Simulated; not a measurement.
**Simulated STM of 2 layers of LiF on Fe(100)**

The cell holds 8 atoms: 4 Fe, 2 F and 2 Li. Cell: a = 2.850 Å, b = 2.850 Å, c = 25.920 Å, α = 90.0°, β = 90.0°, γ = 90.0°. Vacuum lies along c.

```xyz
8
Lattice="2.8496 0.0000 0.0000 0.0000 2.8496 0.0000 0.0000 0.0000 25.9200" Properties=species:S:1:pos:R:3
Fe    1.4248    1.4248    8.5000
Fe    0.0000    0.0000    9.9350
Fe    1.4248    1.4248   11.4038
Fe    0.0000    0.0000   12.7445
F     0.0000    0.0000   15.0767
Li    1.4248    1.4248   15.0433
F     1.4248    1.4248   17.1071
Li    0.0000    0.0000   17.0439
```

* method: plane-wave DFT, PBE-D3(BJ), built-in PAW; Tersoff-Hamann images (and 1 further level or step)
* program: unnamed code
* settings of one run: cutoff 600 eV, 22×22×1 k-mesh, Fermi-Dirac occupations, smearing width 0.05 eV, collinear spin, surface 2 layers of LiF on Fe(100), biases (-0.05, -0.4, -1.2, 0.05, 0.4, 1.2) V, heights (3, 5) Å, PAW set soft 2, starting moments 2.5 2.5 2.5 2.5 0 0 0 0 μB
* cost: 4 runs, 5.8 min in all on 4 threads of Intel Xeon at 2.60GHz (Ice Lake), shared host (the runs of this entry)
* notes: The run is spin-polarised, with a total moment of 10.86 μB a cell (absolute 11.33). The program’s warnings: dispersion switch in reach, published levels not confirmed and xc potential rough in thin density. Windows of 0.1 eV or less hold few states of the mesh, so their images are sensitive to sampling. The metal is strained in the plane to fit the layer, and one registry was run.
* work function: 2.46 eV
* filled states, sample bias -0.05 V, setpoint the mean density at 3 Å: corrugation 0.098 Å, highest over Li
* filled states, sample bias -0.05 V, setpoint the mean density at 5 Å: corrugation 0.019 Å, highest over Li
* filled states, sample bias -0.4 V, setpoint the mean density at 3 Å: corrugation 0.11 Å, highest over F
* filled states, sample bias -0.4 V, setpoint the mean density at 5 Å: corrugation 0.015 Å, highest over F
* filled states, sample bias -1.2 V, setpoint the mean density at 3 Å: corrugation 0.11 Å, highest over F
* filled states, sample bias -1.2 V, setpoint the mean density at 5 Å: corrugation 0.015 Å, highest over F
* empty states, sample bias +0.05 V, setpoint the mean density at 3 Å: corrugation 0.13 Å, highest over F
* empty states, sample bias +0.05 V, setpoint the mean density at 5 Å: corrugation 0.033 Å, highest over F
* empty states, sample bias +0.4 V, setpoint the mean density at 3 Å: corrugation 0.19 Å, highest over F
* empty states, sample bias +0.4 V, setpoint the mean density at 5 Å: corrugation 0.037 Å, highest over F
* empty states, sample bias +1.2 V, setpoint the mean density at 3 Å: corrugation 0.037 Å, highest over F
* empty states, sample bias +1.2 V, setpoint the mean density at 5 Å: corrugation 0.013 Å, highest over F

The bright spots lie over Li or, by bias and height, over F in the filled states and over F in the empty states, with corrugations from 0.013 to 0.19 Å. Between 3 and 5 Å the density falls as exp(−2κz) with κ from 0.59 to 1.01 Å⁻¹, so the current drops by a factor of 3.2 to 7.6 per ångström.

[Logs are printed without paths, hosts, clocks, repeated set-up lines and the standing remarks that a program may print on its own settings, such as how far it seeks lower states.]

[Hosts, paths, dates, database ids (printed as entryN), source tags and the programs' standing remarks are cut or masked in the printed files.]
